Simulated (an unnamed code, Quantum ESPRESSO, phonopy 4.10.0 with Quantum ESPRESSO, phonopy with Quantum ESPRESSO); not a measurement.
**CeSnSe3 (Pm-3m): zone-centre modes from displaced atoms**

Is this structure of CeSnSe3 (Pm-3m) stable at the zone centre?

Main program and level: Quantum ESPRESSO 7.5; DFT PBEsol, scalar-relativistic, plane waves, PseudoDojo norm-conserving, 4f in core pseudopotentials (first level).

This is a report of a sequence of runs, with most program output left out.

The structure was built from a prototype and need not be the compound's stable phase.

### 1. Starting point

The structure is cubic, space group Pm-3m (No. 221). Conventional cell: a = 5.586 Å, b = 5.586 Å, c = 5.586 Å, α = 90.00°, β = 90.00°, γ = 90.00°. Sn has 12 Se at 3.95 Å nearest. Ce has 6 Se at 2.79 Å nearest. Nearest to Se lie 2 Ce at 2.79 Å. Farther neighbours and most contacts between anions are not listed.

### 2. A probe with smearing

A cheap run with smearing and empty bands tells whether the crystal has a gap, which sets the smearing width and the k meshes later on.

This step: DFT PBEsol, scalar-relativistic, plane waves, norm-conserving pseudopotentials, 4f in core (unnamed code).

Input file input.yaml:

```yaml
crystal:
  lattice:
    - [5.586, 0.0, 0.0]
    - [0.0, 5.586, 0.0]
    - [0.0, 0.0, 5.586]
  atoms:
    - { symbol: Sn, position: [0.0, 0.0, 0.0] }
    - { symbol: Ce, position: [0.5, 0.5, 0.5] }
    - { symbol: Se, position: [0.5, 0.5, 0.0] }
    - { symbol: Se, position: [0.5, 0.0, 0.5] }
    - { symbol: Se, position: [0.0, 0.5, 0.5] }
kpoints:
  mp_grid: { grid: [4, 4, 4] }
hamiltonian:
  xc: pbesol
  pseudopotentials:
    kind: nc
    paw: { Ce: "pseudopotentials/pbe/nc/lanthanide_3plus/Ce.nc.paw" }
scf:
  occupations: { method: gaussian, width: 0.1 }
output:
  forces: true
  stress: true
  eigenvalues: true
```

Command:

```
dft run input.yaml --threads 4 --pin off --max-ram 9216MiB --backend cpu --events-out ev --progress --plain --runs-dir out
```

It took 4.2 s on 4 threads of Arm Neoverse V2, shared host; peak memory 1.1 GiB; 16 s of CPU time.

Numbers from this step:

```
pressure          : 0.1802 GPa
volume per atom   : 34.86 Å³
gap on the k-mesh : 0 eV
```

No gap opens on this mesh, so smearing is kept; the start stands at 0.18 GPa.

### 3. The level's own cell, Quantum ESPRESSO PBEsol

A level has its own equilibrium cell, which is sought here. Plane waves with 4f in core potentials: the basis doesn't move with the atoms and converges with the cutoff.

This step: DFT PBEsol, scalar-relativistic, plane waves, PseudoDojo norm-conserving, 4f in core pseudopotentials (Quantum ESPRESSO 7.5).

Input file relax.py:

```python
import os
import numpy as np
from ase.io import read, write
from ase.calculators.espresso import Espresso, EspressoProfile
from ase.constraints import FixSymmetry
from ase.optimize import BFGS
from ase.filters import FrechetCellFilter

def calculator(label):
    return Espresso(profile=EspressoProfile(command='mpirun -n 4 pw.x -nk 4', pseudo_dir=os.path.abspath('pseudo')), directory=label,
                    pseudopotentials={'Sn': 'Sn.upf', 'Ce': 'Ce.upf', 'Se': 'Se.upf'}, kpts=(6, 6, 6),
                    input_data=dict(ecutwfc=90.0, ecutrho=360.0, occupations='smearing', smearing='fd', degauss=0.00735, conv_thr=1e-10,
                                    mixing_beta=0.7, electron_maxstep=200, tprnfor=True, tstress=True, disk_io='none', input_dft='pbesol'))

atoms = read('POSCAR')
atoms.set_constraint(FixSymmetry(atoms, symprec=1e-3))
atoms.calc = calculator('relax')
opt = BFGS(FrechetCellFilter(atoms), trajectory='relax.traj')
if not opt.run(fmax=0.002, steps=80):
    raise RuntimeError('relaxation not converged')
print('cell', atoms.cell.cellpar().round(4), 'volume per atom', round(atoms.get_volume() / len(atoms), 4))
```

Input file POSCAR:

```
Sn Ce Se
 1.0000000000000000
     5.5860000000000003    0.0000000000000000    0.0000000000000000
     0.0000000000000000    5.5860000000000003    0.0000000000000000
     0.0000000000000000    0.0000000000000000    5.5860000000000003
 Sn  Ce  Se 
   1   1   3
Direct
  0.0000000000000000  0.0000000000000000  0.0000000000000000
  0.4999999999999999  0.4999999999999999  0.4999999999999999
  0.4999999999999999  0.4999999999999999  0.0000000000000000
  0.4999999999999999  0.0000000000000000  0.4999999999999999
  0.0000000000000000  0.4999999999999999  0.4999999999999999
```

Command:

```
python relax.py
```

Relaxation path:

| step | energy less that of the first step (eV) | volume (Å³) |
| --- | --- | --- |
| 1 | 0.0000 | 174.30 |
| 2 | -0.0008 | 174.50 |
| 3 | -0.0054 | 177.04 |

| conventional cell, symmetrised | before | after | change |
| --- | --- | --- | --- |
| a (Å) | 5.586 | 5.615 | +0.5 % |
| b (Å) | 5.586 | 5.615 | +0.5 % |
| c (Å) | 5.586 | 5.615 | +0.5 % |
| volume (Å³/atom) | 34.86 | 35.41 | +1.6 % |

Final coordinates:

```xyz
5
Lattice="5.6151 0.0000 0.0000 0.0000 5.6151 0.0000 0.0000 0.0000 5.6151" Properties=species:S:1:pos:R:3 pbc="T T T"
Sn    0.0000    0.0000    0.0000
Ce    2.8076    2.8076    2.8076
Se    2.8076    2.8076    0.0000
Se    2.8076    0.0000    2.8076
Se    0.0000    2.8076    2.8076
```

Worked out from the results:

```
volume per atom : 35.41 Å³
```

The cutoff is raised for this step, since the stress converges more slowly than the forces and a low one would shrink the cell.

### 4. Forces on displaced atoms, Quantum ESPRESSO PBEsol (own cell)

At the zone centre all cells move alike, so single atoms of the unit cell are moved, by 0.02 Å along the few directions that symmetry leaves unlike.

Input file forces.py:

```python
import os
import numpy as np
from ase.io import read, write
from ase.calculators.espresso import Espresso, EspressoProfile
from glob import glob

def calculator(label):
    return Espresso(profile=EspressoProfile(command='mpirun -n 4 pw.x -nk 4', pseudo_dir=os.path.abspath('pseudo')), directory=label,
                    pseudopotentials={'Sn': 'Sn.upf', 'Ce': 'Ce.upf', 'Se': 'Se.upf'}, kpts=(6, 6, 6),
                    input_data=dict(ecutwfc=78.0, ecutrho=312.0, occupations='smearing', smearing='fd', degauss=0.00735, conv_thr=1e-10,
                                    mixing_beta=0.7, electron_maxstep=200, tprnfor=True, tstress=False, disk_io='none', input_dft='pbesol'))

forces = []
for name in sorted(glob('POSCAR-*')):
    atoms = read(name, format='vasp')
    atoms.calc = calculator(name.replace('POSCAR', 'disp'))
    forces.append(atoms.get_forces())
    print(name, 'energy', round(atoms.get_potential_energy(), 6), 'eV  largest force', round(float(abs(forces[-1]).max()), 5), 'eV/A', flush=True)
np.save('forces.npy', np.array(forces))
```

Input file POSCAR:

```
Sn Ce Se
 1.0000000000000000
     5.6151467999999980    0.0000000000000000    0.0000000000000000
     0.0000000000000000    5.6151467999999980    0.0000000000000000
     0.0000000000000000    0.0000000000000000    5.6151467999999980
 Sn  Ce  Se 
   1   1   3
Direct
  0.0000000000000000  0.0000000000000000  0.0000000000000000
  0.5000000000000000  0.5000000000000000  0.5000000000000000
  0.5000000000000000  0.5000000000000000  0.0000000000000000
  0.5000000000000000  0.0000000000000000  0.5000000000000000
  0.0000000000000000  0.5000000000000000  0.5000000000000000
```

Input file displace.py:

```python
import phonopy
from phonopy.interface.calculator import read_crystal_structure, write_supercells_with_displacements

cell, info = read_crystal_structure('POSCAR', interface_mode='vasp')
ph = phonopy.Phonopy(cell, supercell_matrix=[1, 1, 1], primitive_matrix='P')
ph.generate_displacements(distance=0.02)
write_supercells_with_displacements('vasp', ph.supercell, ph.supercells_with_displacements)
ph.save('phonopy_disp.yaml')
print(len(ph.supercells_with_displacements), 'displaced supercells of', len(ph.supercell), 'atoms')
```

Command:

```
python displace.py
python forces.py
```

The largest force components lie between 0.062 and 0.21 eV/Å.

### 5. From forces to phonons, Quantum ESPRESSO PBEsol (own cell)

Forces over shifts give the constants, symmetry fills in the rest, and the drift of the forces is removed so that the acoustic modes vanish at Γ.

Input file phonons.py:

```python
import numpy as np
import phonopy

ph = phonopy.load('phonopy_disp.yaml', produce_fc=False, is_nac=False)
f = np.load('forces.npy')
ph.forces = f - f.mean(axis=1, keepdims=True)
ph.produce_force_constants()
ph.symmetrize_force_constants()
ph.run_qpoints([[0, 0, 0]])
print('THz', np.round(ph.qpoints.frequencies[0], 3))
ph.set_irreps([0, 0, 0], degeneracy_tolerance=0.05)
ph.show_irreps()
```

Command:

```
python phonons.py
```

Numbers from this step:

- highest optical zone-centre mode (no LO-TO term): 243.3 cm⁻¹
- lowest optical zone-centre mode: -109.6 cm⁻¹

No LO-TO term; unit eigenvectors of the mass-weighted matrix. Modes at Γ, with each element's share of the kinetic energy (negative means imaginary):

| mode | frequency (cm⁻¹) | symmetry | Sn % | Ce % | Se % |
| --- | --- | --- | --- | --- | --- |
| 1 | -109.6 | T1u | 55 | 0 | 45 |
| 2 | -109.6 | T1u | 55 | 0 | 45 |
| 3 | -109.6 | T1u | 55 | 0 | 45 |
| 4 | -83.9 | T2u | 0 | 0 | 100 |
| 5 | -83.9 | T2u | 0 | 0 | 100 |
| 6 | -83.9 | T2u | 0 | 0 | 100 |
| 7 | -47.7 | T1u | 21 | 42 | 37 |
| 8 | -47.7 | T1u | 21 | 42 | 37 |
| 9 | -47.7 | T1u | 21 | 42 | 37 |
| 10 | 0.0 | T1u | 24 | 28 | 48 |
| 11 | 0.0 | T1u | 24 | 28 | 48 |
| 12 | 0.0 | T1u | 24 | 28 | 48 |
| 13 | 243.3 | T1u | 0 | 30 | 70 |
| 14 | 243.3 | T1u | 0 | 30 | 70 |
| 15 | 243.3 | T1u | 0 | 30 | 70 |

Displacements in mode 1 (-109.6 cm⁻¹), the largest set to 1:
```
Sn1  0.03  1.00  0.04
Ce2  0.00  0.05  0.00
Se3 -0.02 -0.78  0.00
Se4 -0.02 -0.04 -0.03
Se5  0.00 -0.78 -0.03
```

Displacements in mode 15 (243.3 cm⁻¹), the largest set to 1:
```
Sn1  0.00 -0.01  0.00
Ce2  0.00 -0.49  0.09
Se3  0.00 -0.06 -0.19
Se4  0.00  1.00  0.01
Se5  0.00 -0.06  0.01
```

The lowest optical mode at Γ is imaginary, 110i cm⁻¹.

### 6. Results

| Item | Value |
| --- | --- |
| space group after relaxation | Pm-3m |
| highest optical zone-centre mode (no LO-TO term) (first level) | 243.3 cm⁻¹ |

What this shows: With Quantum ESPRESSO PBEsol the optical modes of CeSnSe3 at the zone centre run from 110i to 243 cm⁻¹, so the structure is a saddle point at this level. These are harmonic frequencies at zero temperature: anharmonic shifts and linewidths and thermal expansion are left out. Spin-orbit coupling is left out, which can matter for the heavy elements here. In a metal the frequencies hang on the k mesh and the smearing, most of all near Kohn anomalies. The 4f electrons are frozen in the core as for a trivalent ion, in files made for PBE, so their moments and any magnetic order are left out. The structure is a hypothetical one, built on a prototype.

[Host names and launcher messages were left out of these logs when they were recorded.]

[Logs are printed without paths, hosts, clocks, repeated set-up lines and the standing remarks that a program may print on its own settings, such as how far it seeks lower states.]

[Hosts, paths, dates, database ids (printed as entryN), source tags and the programs' standing remarks are cut or masked in the printed files.]
